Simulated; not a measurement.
# How the conductance of HfC/GaN/HfC changes with thickness, part 3 of 6

How fast does the current through HfC/GaN/HfC fall with each added layer? Both electrodes are HfC rock salt(111); the barrier is GaN wurtzite(0001) (whole bilayers). In the first transport cell, after relaxation, the nearest pair of electrode and barrier is C–N at 3.39 Å, at a slant, too long for a bond, at the lower face and C–N at 2.50 Å, along the normal, at the upper one. A gap without bonds adds to the barrier. All share a net of side 3.288 Å, which strains the lower electrode by +0.0 % and the barrier by +2.1 %, against typed lattice constants near PBE's. The first steps treat the bulk electrodes alone.

PBE DFT, plane waves, PAW files (the session's first sound run).

So far. Step 3 (Relaxation): The largest force component on a free atom ends at 0.032 eV/Å. At one or more of this run's solves the program warned of density in the dipole ramp over its bound, where dipole, forces and levels can be off.

The structure was built from a prototype and need not be the compound's stable phase.

### 4. The open system: T(E)

This step: PBE DFT, plane waves, PAW files; ballistic transmission by layer matching between semi-infinite leads.

System of this step: HfC/GaN/HfC. The cell holds 38 atoms: 16 C, 14 Hf, 4 N and 4 Ga. Its edges and angles: a = 3.288 Å, b = 3.288 Å, c = 63.638 Å, α = 90.0°, β = 90.0°, γ = 120.0°. Regions: left electrode, 15 atoms (8 C and 7 Hf); barrier, 8 atoms (4 N and 4 Ga); right electrode, 15 atoms (8 C and 7 Hf). Vacuum lies along c.

The relaxed core is set between ideal electrode layers (this cell holds 8 atomic planes between the electrodes; where that differs from the relaxed slab, whole periods were copied in or cut out without a new relaxation), which the solver continues as semi-infinite leads. A wide energy window on a coarse mesh (12×12) shows where the Fermi level lies against the barrier's bands; the projected density of states shows how far the metals' states reach in.

Input file input.yaml:

```yaml
crystal:
  lattice:
    - [3.288, 0.0, 0.0]
    - [-1.644, 2.8474915276, 0.0]
    - [0.0, 0.0, 63.6377410628]
  atoms:
    - { symbol: C, position: [0.66666667, 0.33333333, 0.1099976191] }
    - { symbol: Hf, position: [0.0, 0.0, 0.131101344] }
    - { symbol: C, position: [0.33333333, 0.66666667, 0.1522050689] }
    - { symbol: Hf, position: [0.66666667, 0.33333333, 0.1733087938] }
    - { symbol: C, position: [0.0, 0.0, 0.1944125187] }
    - { symbol: Hf, position: [0.33333333, 0.66666667, 0.2155162436] }
    - { symbol: C, position: [0.66666667, 0.33333333, 0.2366199685] }
    - { symbol: Hf, position: [0.0, 0.0, 0.2577236934] }
    - { symbol: C, position: [0.33333333, 0.66666667, 0.2788274183] }
    - { symbol: Hf, position: [0.66666667, 0.33333333, 0.2999311432] }
    - { symbol: C, position: [0.0, 0.0, 0.3210348682] }
    - { symbol: Hf, position: [0.33333333, 0.66666667, 0.3421385931] }
    - { symbol: C, position: [0.66666667, 0.33333333, 0.363242318] }
    - { symbol: Hf, position: [0.0, 0.0, 0.3843460429] }
    - { symbol: C, position: [0.33333333, 0.66666667, 0.3978287485] }
    - { symbol: "N", position: [0.66666667, 0.33333333, 0.442037015] }
    - { symbol: Ga, position: [0.0, 0.0, 0.4470590588] }
    - { symbol: "N", position: [0.0, 0.0, 0.479960689] }
    - { symbol: Ga, position: [0.66666667, 0.33333333, 0.4881746457] }
    - { symbol: "N", position: [0.66666667, 0.33333333, 0.5200334042] }
    - { symbol: Ga, position: [0.0, 0.0, 0.5290388526] }
    - { symbol: "N", position: [0.0, 0.0, 0.5605877919] }
    - { symbol: Ga, position: [0.66666667, 0.33333333, 0.5718972918] }
    - { symbol: C, position: [0.0, 0.0, 0.5997950791] }
    - { symbol: Hf, position: [0.33333333, 0.66666667, 0.6156539571] }
    - { symbol: C, position: [0.66666667, 0.33333333, 0.636757682] }
    - { symbol: Hf, position: [0.0, 0.0, 0.6578614069] }
    - { symbol: C, position: [0.33333333, 0.66666667, 0.6789651318] }
    - { symbol: Hf, position: [0.66666667, 0.33333333, 0.7000688568] }
    - { symbol: C, position: [0.0, 0.0, 0.7211725817] }
    - { symbol: Hf, position: [0.33333333, 0.66666667, 0.7422763066] }
    - { symbol: C, position: [0.66666667, 0.33333333, 0.7633800315] }
    - { symbol: Hf, position: [0.0, 0.0, 0.7844837564] }
    - { symbol: C, position: [0.33333333, 0.66666667, 0.8055874813] }
    - { symbol: Hf, position: [0.66666667, 0.33333333, 0.8266912062] }
    - { symbol: C, position: [0.0, 0.0, 0.8477949311] }
    - { symbol: Hf, position: [0.33333333, 0.66666667, 0.868898656] }
    - { symbol: C, position: [0.66666667, 0.33333333, 0.8900023809] }
kpoints:
  mp_grid: { grid: [12, 12, 1] }
scf:
  occupations: { method: fermi_dirac, width: 0.1 }
  max_iter: 150
hamiltonian:
  xc: pbe
output:
  transmission:
    kmesh: [12, 12]
    e_range: [-2, 3]
    de: 0.1
    leads: [[6, 8], [30, 32]]
  dos: { projected: true, e_range: [-6, 5], de: 0.05 }
  write_potential: true
  write_density: true
  volumetric_format: npy
  elf: true
```

Run with:

```bash
$ dft run input.yaml --threads 4 --pin off --max-ram 10240MiB --backend cpu --events-out ev --progress --plain --runs-dir out
```

Numbers of over 12 decimals in the logs are rounded to 6 here.

Output:

```text
[...]
Crystal: 38 atoms, lattice volume = 595.812 Å³
Basis set: ecut = 420 eV, 11853 PW (Γ)
Bands: 300, of which v1, the nominal top of the filled ones, is band 250 counted from 1 (249 counted from 0)
Symmetry: 6 space group operations
[...]
k-points: 19 of 144 (time reversal used)
[...]
SCF iter   1: F=—  HF=-240793.430891 eV  |F-HF|=—  |Δ(HF+E_count)|=         —  Δρ=1.57e-2  dr2=9.92e1  ethr=1.77e-3  ⟨swp⟩=6.4  Hψ=20356  notcnv=0  defer=516
[...]
SCF iter  13: F=-240793.053260 eV  HF=-240793.053260 eV  |F-HF|=4.94e-8  |Δ(HF+E_count)|=   1.12e-8  Δρ=1.79e-6  dr2=5.43e-8  ethr=2.00e-11  ⟨swp⟩=18.3  Hψ=33745  notcnv=0
SCF 1 converged in 13 iterations: F = -240793.053260 eV  dr2 = 5.43e-8
[...]
transmission: 109 of 1083 steps passed
transmission: 219 of 1083 steps passed
[...]
transmission: 1083 of 1083 steps passed
WARN: The output density's exchange-correlation potential varies sharply where the density is thin. Do not read a vacuum level from v_tot or v_xc, or from such a field of the output density. On a cell that repeats whose density bears no net charge and no dipole along the vacuum's axis use v_es (v_loc + v_h of the components); under efield.dipole_correction with no amplitude use v_es + v_field, which holds any externa [...]
SCF converged after 13 iterations
Free energy (F): -240793.053260 eV
[...]
Internal energy: -240792.480338 eV  (E = F + TS)
E sigma→0 (E₀):  -240792.766799 eV
Entropy (-TS):   -0.572923 eV (-15.077 meV/atom)
Fermi energy:    12.057360 eV
[...]
--- Band table (eV; the first three rows and the last of 19) ---
  k-point 0: bands = [... 246 lower, 12.6870, 12.6870, 12.8888, 13.0037, 13.2311, 13.2311, 13.2333, 13.2333, ... 46 higher]
  k-point 1: bands = [... 246 lower, 12.4282, 12.4311, 12.6011, 12.6666, 12.7184, 12.7196, 12.9585, 12.9994, ... 46 higher]
  k-point 2: bands = [... 246 lower, 11.9831, 12.0239, 12.2170, 12.2980, 12.3869, 12.3870, 12.4784, 12.5550, ... 46 higher]
  k-point 18: bands = [... 246 lower, 11.4216, 11.4218, 11.6628, 11.8874, 11.8876, 11.8976, 12.1678, 12.2906, ... 46 higher]
--- Transmission ---
  basis      : 85 plane waves across, 57 finite elements along
  points     : 19, standing for a mesh of 12 x 12
  energies   : 51 from -2.000000 to 3.000000 eV about the Fermi level, 0.100000 eV apart; the leads are filled to 0.000000 eV, and channels, transmission and decay are at 0.000000 eV
  crystal 0  : Hf1C1, at the sites [6, 8], period 2.6860 Å, over 18.80 Å; its Hamiltonian steps by up to 60.3 meV: too much for a lead, lay more layers or, if its atoms are ordered, name the step of that order
    offset         : up to 0.0000 Å between an atom of the period and one for which it stands
    channels       : 2.500000e-1 a spin
    conductance    : none, the energies end too early or step too widely for 300 K: set another output.transmission.e_range or a lower de, or, where they end at an eighth of basis.ecutwfc, a higher one
    slowest decay  : 0.0441 /Å at (0.4167, 0.0833)
[...]
channels       : 2.500000e-1 a spin
[...]
slowest decay  : 0.0454 /Å at (0.4167, 0.0833)
  junction   : crystal 0 to crystal 1, 16.26 to 47.10 Å
    transmission   : 4.508200e-2 a spin
[...]
```

Run time: 5.5 min. Hardware: 4 threads of Arm Neoverse V2, shared host; peak memory 5.7 GiB.

Reading the cycles: dr2 is the Hartree energy of the density residual (eV), the measure of convergence; HF is the Harris–Foulkes estimate of the energy, which meets the free energy F at convergence.

Numbers from this step:

- free energy: -240793.0533 eV
- Fermi energy: 12.06 eV
- level to which the leads are filled: 0 eV from the Fermi level
- transmission at the Fermi level (a spin, zone mean): 0.04508
- channels of the lower lead: 0.25
- channels of the upper lead: 0.25
- potential step in the lower lead: 60.3 meV
- potential step in the upper lead: 48.6 meV

One spin. Table of transmission, zone mean by energy, zero at the Fermi level:

energy (eV), log10 transmission, zone mean and a bar from the least value:
```
    -2.00       -0.5 #############################
    -1.80       -0.5 #############################
    -1.70       -0.4 ##############################
    -1.50       -0.4 ##############################
    -1.30       -0.7 ###########################
    -1.10       -0.8 ##########################
    -1.00       -1.0 #########################
    -0.80       -1.1 ########################
    -0.60       -1.2 #######################
    -0.40       -1.5 ####################
    -0.30       -1.5 ####################
    -0.10       -1.3 ######################
     0.00       -1.3 ######################
     0.10       -1.3 ######################
     0.20       -1.8 #################
     0.40       -2.2 ##############
     0.60       -2.8 #########
     0.80       -2.9 ########
     0.90       -2.9 ########
     1.10       -3.7 #
     1.30       -3.8 
     1.40       -3.4 ###
     1.60       -3.0 #######
     1.80       -2.8 ########
     2.00       -2.6 ###########
     2.10       -2.6 ###########
     2.30       -2.8 ########
     2.50       -2.8 #########
     2.70       -2.7 #########
     2.80       -2.7 ##########
     3.00       -1.7 ###################
```

One spin. The open channels, zone mean by energy, zero at the Fermi level:

| energy (eV) | lower lead | upper lead |
| --- | --- | --- |
| -2.00 | 1.85 | 1.85 |
| -1.80 | 1.58 | 1.58 |
| -1.70 | 1.54 | 1.54 |
| -1.50 | 1.42 | 1.42 |
| -1.30 | 1.21 | 1.21 |
| -1.10 | 1.08 | 1.08 |
| -1.00 | 0.875 | 0.917 |
| -0.80 | 0.833 | 0.833 |
| -0.60 | 0.667 | 0.667 |
| -0.40 | 0.417 | 0.5 |
| -0.30 | 0.375 | 0.375 |
| -0.10 | 0.292 | 0.292 |
| 0.00 | 0.25 | 0.25 |
| 0.10 | 0.417 | 0.417 |
| 0.20 | 0.5 | 0.5 |
| 0.40 | 0.458 | 0.458 |
| 0.60 | 0.542 | 0.542 |
| 0.80 | 0.667 | 0.667 |
| 0.90 | 0.75 | 0.75 |
| 1.10 | 0.771 | 0.771 |
| 1.30 | 0.938 | 0.938 |
| 1.40 | 0.958 | 0.958 |
| 1.60 | 1.08 | 1.08 |
| 1.80 | 1.21 | 1.21 |
| 2.00 | 1.29 | 1.29 |
| 2.10 | 1.38 | 1.38 |
| 2.30 | 1.29 | 1.29 |
| 2.50 | 1.38 | 1.38 |
| 2.70 | 1.46 | 1.46 |
| 2.80 | 1.58 | 1.54 |
| 3.00 | 1.67 | 1.67 |

Transmission over k1 and k2. At 0.0000 eV from the Fermi level.

Ten even steps from '0' (0.000) to '9' (0.784):
```
000000000000
000000000000
000300300000
000000000000
000006600000
100306960300
000000660000
000000000000
000000300300
000000000000
000000000000
100000100000
```
Columns: k1 (b1) from -0.5 to 0.417; rows upwards: k2 (b2) from -0.5 to 0.417.

Open channels of the lower lead over k1 and k2. At 0.0000 eV from the Fermi level.

Ten even steps from '_' (0.00) to '@' (3.00):
```
__--________--__________
____--______--__________
______--____--__________
________________________
__________****__________
--------__**@@**__------
____________****________
________________________
____________--____--____
____________--______--__
____________--________--
--__________--__________
```
Columns: k1 (b1) from -0.5 to 0.417; rows upwards: k2 (b2) from -0.5 to 0.417.

Projected DOS an atom over height of the atomic layer and energy from the Fermi level. Layers: C Hf C Hf C Hf C Hf C Hf C Hf C Hf C GaN N Ga N Ga N Ga C Hf C Hf C Hf C Hf C Hf C Hf C Hf C; projections on atoms miss part of the total, and the computed bands can run out at the top of the range; a column is the mean of 3 neighbouring layers, the last of those left over.

Ten even steps from '_' (0.00 states/eV) to '@' (2.11 states/eV), each cell a mean:
```
::==::--::......::--::==__
::--::--..__....::--::--__
..::..::..____::..::..::__
..::..::..____--..::..::__
..::..::______..........__
__......________........__
__......________..........
__..__..__________..____..
..______________________::
==____..==..__::..____..@@
::______++::__....____..++
::__..____....--........++
::..::....--::......::..==
--::::::::----..::::::::==
==++++==--::--::++++++==::
==######++::----####%%**..
::......::::--::......::__
............::..::......__
....::..............::..__
......::................__
__________::..____________
__________::..____________
```
Columns: height of the atomic layer (Å) from 8.34 to 56.6 (not evenly spaced); rows upwards: energy from the Fermi level (eV) from -6 to 5.

ELF in the ca plane at fractional y = 0.000, with atoms of Hf and C and Ga and N within 0.2 Å of it. It is the smooth field of the valence electrons, not physical close to the nuclei.

Ten even steps from '0' (0.03) to '9' (0.83), each cell a mean:
```
26965872012000149758713754774211179996112237
14899962012211237999623899851123137872132113
11466431124432113665312686311146522222563111
10122211246753100222211331122147852126874121
10011211246763100111211221122248863237874222
10244321135542102443212454211147631114773111
13688741013222126897423799631134224542353101
25988972011100149889623788873121169994122125
16941883012000149517713621684210189996112247
```
Columns run along c (16.0 Å, from fractional 0.46 to 0.71 of the cell), rows up along a (3.3 Å). Atoms in or near the plane, at fractional coordinates: N at (0.48, 0.00), Ga at (0.53, 0.00), N at (0.56, 0.00), C at (0.60, 0.00), Hf at (0.66, 0.00).

Electrostatic potential energy in the ca plane at fractional y = 0.000, with atoms of Hf and C and Ga and N within 0.2 Å of it. With pseudopotentials it is smooth inside the atoms' cores, unlike the true potential.

Ten even steps from '0' (-28 eV) to '9' (17 eV), each cell a mean:
```
99860027999986200037999974444683005999744445
88886578888987421268999986445798558999864447
77788888778888765689999998778999888899987778
65678887557888888889999999999999877889999999
65578886556888988889999999999999877789999999
76678887667888877789999999888999888899998889
87888788888888643478999997656899878999976568
98873148889987300048999985444686126999854446
99850007999986101027999974444582003999744444
```
Columns run along c (16.0 Å, from fractional 0.29 to 0.55 of the cell; values clipped at the 3rd and 97th percentile), rows up along a (3.3 Å). Atoms in or near the plane, at fractional coordinates: C at (0.32, 0.00), Hf at (0.38, 0.00), Ga at (0.45, 0.00), N at (0.48, 0.00), Ga at (0.53, 0.00).

Valence density in the ca plane at fractional y = 0.000, with atoms of Hf and C and Ga and N within 0.2 Å of it. It is the smooth field of the valence electrons, not physical close to the nuclei.

Values in e/Å³, 5 rows by 16 columns, each cell a mean:
```
 0  0  0  0  0  0  0  1 13  1  0  0  1  0  0  1
 0  0  0  0  0  0  0  0  1  0  0  0  0  0  0  0
 0  0  0  0  0  0  0  0  0  0  1  1  0  1  1  0
 0  0  0  0  0  0  0  0  2  0  0  0  1  0  0  0
 0  0  0  0  0  0  0  2 19  1  0  0  2  0  0  1
```
Columns run along c (16.0 Å, from fractional 0.00 to 0.25 of the cell), rows up along a (3.3 Å). Atoms in or near the plane, at fractional coordinates: Hf at (0.13, 0.00), C at (0.19, 0.00).

At the Fermi level the transmission is 0.045, as a zone mean for one spin on this coarse mesh. At the Fermi level the layers of this cell's barrier hold from 0.042 to 1.0 states an eV and atom. In the worse lead the potential repeats within 60 meV, which the program flags as too much for a lead, so G carries that doubt.

[end of part 3 of 6]

[Logs are printed without paths, hosts, clocks, repeated set-up lines and the standing remarks that a program may print on its own settings, such as how far it seeks lower states.]

[Hosts, paths, dates, database ids (printed as entryN), source tags and the programs' standing remarks are cut or masked in the printed files.]
